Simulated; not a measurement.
# Ge7H (hydrogen-terminated (111) film, 14 layers): the gap up the ladder of methods

Wanted: a ladder of band gaps for Ge7H (hydrogen-terminated (111) film, 14 layers), from density functionals to G0W0.

Main program and level: unnamed code; density functionals, hybrids and G0W0, plane waves, PAW.

Most raw output is cut from this account.

## (1) The starting structure

The cell holds 16 atoms: 14 Ge and 2 H. Cell: a = 4.001 Å, b = 4.001 Å, c = 70.100 Å, α = 90.0°, β = 90.0°, γ = 120.0°. It derives from Ge. Vacuum lies along c.

The structure was relaxed with PBEsol (ions only). The runs that relaxed it are not among those shown. The Coulomb interaction is cut off across the vacuum.

The logs state that the PAW files were generated under PBE.

## (2) PBEsol on the 6×6×1 mesh

Levels along a band path and on the mesh show where this functional puts the band edges.

This step: DFT, PBEsol, plane waves, PAW; PAW set soft_1.

input.yaml

```yaml
crystal:
  lattice:
    - [4.000810168, 0.0, 0.0]
    - [-2.000405084, 3.4648032412, 0.0]
    - [0.0, 0.0, 70.1]
  atoms:
    - { symbol: Ge, position: [0.3333333333, 0.6666666667, 0.3548034974] }
    - { symbol: Ge, position: [0.0, 0.0, 0.3659580372] }
    - { symbol: Ge, position: [0.0, 0.0, 0.4008319631] }
    - { symbol: Ge, position: [0.6666666667, 0.3333333333, 0.4125004126] }
    - { symbol: Ge, position: [0.6666666667, 0.3333333333, 0.4474867353] }
    - { symbol: Ge, position: [0.3333333333, 0.6666666667, 0.4591571003] }
    - { symbol: Ge, position: [0.3333333333, 0.6666666667, 0.4941634775] }
    - { symbol: Ge, position: [0.0, 0.0, 0.5058365225] }
    - { symbol: Ge, position: [0.0, 0.0, 0.5408428997] }
    - { symbol: Ge, position: [0.6666666667, 0.3333333333, 0.5525132647] }
    - { symbol: Ge, position: [0.6666666667, 0.3333333333, 0.5874995874] }
    - { symbol: Ge, position: [0.3333333333, 0.6666666667, 0.5991680369] }
    - { symbol: Ge, position: [0.3333333333, 0.6666666667, 0.6340419628] }
    - { symbol: Ge, position: [0.0, 0.0, 0.6451965026] }
    - { symbol: H, position: [0.3333333333, 0.6666666667, 0.3326506623] }
    - { symbol: H, position: [0.0, 0.0, 0.6673493377] }
  periodic: [true, true, false]
kpoints:
  mp_grid: { grid: [6, 6, 1] }
  band_path:
    path:
      - [0, 0, 0]
      - [0.5, 0, 0]
      - [0.3333333333333, 0.3333333333333, 0]
      - [0, 0, 0]
    npoints: 10
hamiltonian:
  xc: pbesol
  pseudopotentials: { kind: paw, paw: { folder: soft_1 }, xc_functional: pbe }
scf:
  occupations: { method: fermi_dirac, width: 0.02 }
  n_extra_bands: 9
output:
  eigenvalues: true
  forces: true
  stress: true
  write_density: true
  write_potential: true
  elf: true
  volumetric_format: npy
```

On the command line:

```
> dft run input.yaml --threads 3 --pin off --max-ram 92160MiB --backend cuda --events-out ev --progress --plain --runs-dir out --devices 1 --max-vram 13GiB
```

Run time: 13 s. Hardware: 1 × NVIDIA H100 80GB HBM3 (shared by 6 runs) with 3 threads of AMD EPYC 7R13 (Zen 3), shared host; peak memory 1.4 GiB; 12 s of CPU time.

This step gave:

```yaml
filled_bands: 99
gap: 0.2285 eV
valence_top_at: Γ
conduction_bottom_at: Γ
least_direct_gap: 0.2285 eV
cell_height: 70.1 Å
thickness_between_outer_atoms: 23.46 Å
ionisation_potential_top_face: 4.229 eV
electron_affinity_top_face: 4.000 eV
```

Over mesh and path the gap is 0.229 eV, direct, at k = Γ. The program's warnings for this run: xc potential rough in thin density.

## (3) PBEsol+SOC on the 6×6×1 mesh

This run has two-component orbitals with spin-orbit coupling.

This step: DFT, PBEsol with spin-orbit coupling, plane waves, PAW; PAW set soft_1.

Changes to input.yaml since step 2:

```diff
@@ -26,14 +26,13 @@
   band_path:
-    path:
-      - [0, 0, 0]
-      - [0.5, 0, 0]
-      - [0.3333333333333, 0.3333333333333, 0]
-      - [0, 0, 0]
-    npoints: 10
+    path: [[0.0, 0.0, 0.0], [0.5, 0.0, 0.0], [0.3333333333, 0.3333333333, 0.0]]
+    npoints: 1
 hamiltonian:
   xc: pbesol
-  pseudopotentials: { kind: paw, paw: { folder: soft_1 }, xc_functional: pbe }
+  pseudopotentials: { kind: paw_fr, paw: { folder: soft_1 }, xc_functional: pbe }
 scf:
   occupations: { method: fermi_dirac, width: 0.02 }
-  n_extra_bands: 9
+  n_extra_bands: 18
+magnetization:
+  noncollinear: true
+  spin_orbit: true
 output:
@@ -42,5 +41 @@
   stress: true
-  write_density: true
-  write_potential: true
-  elf: true
-  volumetric_format: npy
```

It took 19 s on 1 × NVIDIA H100 80GB HBM3 (shared by 6 runs) with 3 threads; peak memory 1.6 GiB; 23 s of CPU time.

This step gave:

* gap: 0.1320 eV
* valence top at: Γ
* conduction bottom at: Γ
* least direct gap: 0.1320 eV
* cell height: 70.1 Å
* thickness between outer atoms: 23.46 Å
* ionisation potential (top face): 4.130 eV
* electron affinity (top face): 3.998 eV

Over mesh and listed points the gap is 0.132 eV, direct, at k = Γ. PBEsol+SOC against PBEsol: 0.132 − 0.229 = −0.097 eV, with the same mesh, set of files (read in its fully relativistic form for the spin-orbit run) and cutoff, and both edges at the same k points. The spin-orbit run sees mesh and listed points alone, so its gap is an upper bound: the coupling can move an edge off these points, and the change over the zone, its sign included where it is small, is not known.

## (4) HSE06 on the 6×6×1 mesh

HSE06 mixes in a quarter of exact exchange at short range.

This step: DFT, HSE06, plane waves, PAW; PAW set soft_1.

Changes to input.yaml since step 3:

```diff
@@ -29,13 +29,8 @@
 hamiltonian:
-  xc: pbesol
-  pseudopotentials: { kind: paw_fr, paw: { folder: soft_1 }, xc_functional: pbe }
+  xc: hse06
+  pseudopotentials: { kind: paw, paw: { folder: soft_1 } }
 scf:
-  occupations: { method: fermi_dirac, width: 0.02 }
-  n_extra_bands: 18
-magnetization:
-  noncollinear: true
-  spin_orbit: true
+  occupations: { method: fixed }
+  n_extra_bands: 9
 output:
   eigenvalues: true
-  forces: true
-  stress: true
```

Run time: 3.2 min. Hardware: 1 × NVIDIA H100 80GB HBM3 (shared by 6 runs) with 3 threads; peak memory 3.7 GiB.

This step gave:

```
gap                             : 0.9259 eV
valence top at                  : Γ
conduction bottom at            : Γ
least direct gap                : 0.9259 eV
ionisation potential (top face) : 4.574 eV
electron affinity (top face)    : 3.648 eV
exact-exchange fraction         : 0.25
```

Over mesh and listed points the gap is 0.926 eV, direct, at k = Γ. HSE06 against PBEsol: 0.926 − 0.229 = +0.697 eV. The runs also differ in occupations, so how much of this comes from the functional alone is not known. The program's warnings for this run: metallic iterate.

## (5) G0W0@PBEsol, 6×6×1 mesh, 1433 empty bands, screening to 75 eV, PAW set soft_1 files

G0W0 replaces the xc potential by a self-energy built once from the orbitals of the start. Levels are corrected in the window of bands that the input names, at points of the mesh.

This step: G0W0 on PBEsol, plane waves, PAW; PAW set soft_1.

Changes to input.yaml since step 4:

```diff
@@ -25,12 +25,13 @@
   mp_grid: { grid: [6, 6, 1] }
-  band_path:
-    path: [[0.0, 0.0, 0.0], [0.5, 0.0, 0.0], [0.3333333333, 0.3333333333, 0.0]]
-    npoints: 1
 hamiltonian:
-  xc: hse06
-  pseudopotentials: { kind: paw, paw: { folder: soft_1 } }
+  xc: pbesol
+  pseudopotentials: { kind: paw, paw: { folder: soft_1 }, xc_functional: pbe }
 scf:
   occupations: { method: fixed }
-  n_extra_bands: 9
-output:
-  eigenvalues: true
+  convergence: { dr2_threshold: 1.0e-10 }
+gw:
+  n_empty_bands: 1433
+  ecut_chi: 75.0
+  qp_bands: [v4, c4]
+  qp_kpoints: band_edges
+  screening: { model: contour_deformation }
```

It took 2.3 min on 1 × NVIDIA H100 80GB HBM3 (shared by 6 runs) with 3 threads; peak memory 8 GiB; 3.4 min of CPU time.

This step gave:

| Item | Value |
| --- | --- |
| bands summed | 1532 |
| plane waves in the screening matrix | 1401 |
| G0W0 gap over the corrected points | 0.7198 eV |
| k of the valence top | 0, 0, 0 |
| k of the conduction bottom | 0, 0, 0 |
| starting gap on the mesh | 0.2285 eV |
| Z at the valence top | 0.7140 |
| Z at the conduction bottom | 0.7168 |
| least direct G0W0 gap over the corrected points | 0.7198 eV |

Over 5 of 7 irreducible mesh points the G0W0 gap is 0.720 eV, direct, at k = Γ. The PBEsol gap of this run on the mesh is 0.228 eV. The two states that bound the G0W0 gap lie that far apart at the start, so the correction of the gap is 0.720 − 0.228 = +0.492 eV.

## (6) Gap and time by level

Each gap is the least one over the points named; times are wall times on shared hosts, not benchmarks. A G0W0 time includes the run's own self-consistent start. Runs with listed points see these and the mesh alone, so an edge that moves elsewhere is missed. Rows marked * are further runs, not shown as steps, whose inputs differ from the G0W0 step on the same start in the columns given; solver thresholds can differ too. Rows marked ? have an edge level that the program doubts.

| level | mesh | files, cutoff | bands summed, screening | points | gap (eV) | valence top | conduction bottom | least direct gap (eV) | time |
| --- | --- | --- | --- | --- | --- | --- | --- | --- | --- |
| PBEsol | 6×6×1 | soft_1 PAW, 420 eV | - | mesh and path | 0.229 | Γ | Γ | 0.229 | 13 s |
| PBEsol+SOC | 6×6×1 | soft_1 PAW, 420 eV | - | mesh and listed points | 0.132 | Γ | Γ | 0.132 | 19 s |
| HSE06 | 6×6×1 | soft_1 PAW, 420 eV | - | mesh and listed points | 0.926 | Γ | Γ | 0.926 | 3.2 min |
| G0W0@PBEsol*? | 6×6×1 | soft_1 PAW, 420 eV | 678, 41 eV | 5 of 7 irreducible mesh points | 0.809 | Γ | Γ | 0.809 | 88 s |
| G0W0@PBEsol | 6×6×1 | soft_1 PAW, 420 eV | 1532, 75 eV | 5 of 7 irreducible mesh points | 0.720 | Γ | Γ | 0.720 | 2.3 min |

## (7) What came out

```yaml
pbesol_over_mesh_and_path: 0.229 eV
pbesol_soc_over_mesh_and_listed_points: 0.132 eV
hse06_over_mesh_and_listed_points: 0.926 eV
g0w0_pbesol_1532_bands_6x6x1_over_5_of_7_irreducible_mesh_points: 0.720 eV
known_limits: finite bands, screening cutoff and k mesh; no spin-orbit coupling in G0W0
```

The rows run from 0.132 eV (PBEsol+SOC) to 0.926 eV (HSE06). They differ in bands and screening cutoff of G0W0 and the points over which the gap was sought as well as in level, so only pairs that share these are like for like. PBEsol+SOC against PBEsol: 0.132 − 0.229 = −0.097 eV, with the same mesh, set of files (read in its fully relativistic form for the spin-orbit run) and cutoff, and both edges at the same k points. The spin-orbit run sees mesh and listed points alone, so its gap is an upper bound: the coupling can move an edge off these points, and the change over the zone, its sign included where it is small, is not known. G0W0@PBEsol (1532 bands, 6×6×1) moves the gap of its own start on the mesh by 0.720 − 0.228 = +0.492 eV, between the same two levels. Both edges that PBEsol shows over mesh and path lie at k points where levels were corrected. Levels at other points were not corrected, so a lower G0W0 gap elsewhere in the zone is not ruled out. What spin-orbit coupling does to the G0W0 levels was not computed, so no sum with the G0W0 gap is formed. For G0W0@PBEsol: from 678 bands and 41 eV to 1532 bands and 75 eV the gap moves by 0.720 − 0.809 = −0.089 eV; bands and screening cutoff rise together, so their parts are not told apart. Two runs can't test a law of convergence, so the limit is not known. The G0W0 runs are scalar-relativistic. No pair of G0W0 runs that differ in the mesh alone is shown (6×6×1 is a supercell whose nearest images lie 24 Å apart), so the error from the mesh is not known here. G0W0 is shown with one set of atomic data (soft_1 PAW), so the error from the files is not known here. Failed or unusable runs of this series, left out of the table: G0W0@HSE06 (6×6×1 mesh, soft_1 PAW files, 420 eV, 666 empty bands) reached its time limit after 17 min.

[Paths, hosts, dates, memory and timing lines, banners, echoed tables and standing remarks are left out of the program output.]

[Logs are printed without paths, hosts, clocks, repeated set-up lines and the standing remarks that a program may print on its own settings, such as how far it seeks lower states.]

[Runs of the session that timed out or met a known fault of the program may be left out.]

[Cells called generated may have been cut or substituted from an entry of the Crystallography Open Database or the Materials Project.]

[Hosts, paths, dates, database ids (printed as entryN), source tags and the programs' standing remarks are cut or masked in the printed files.]
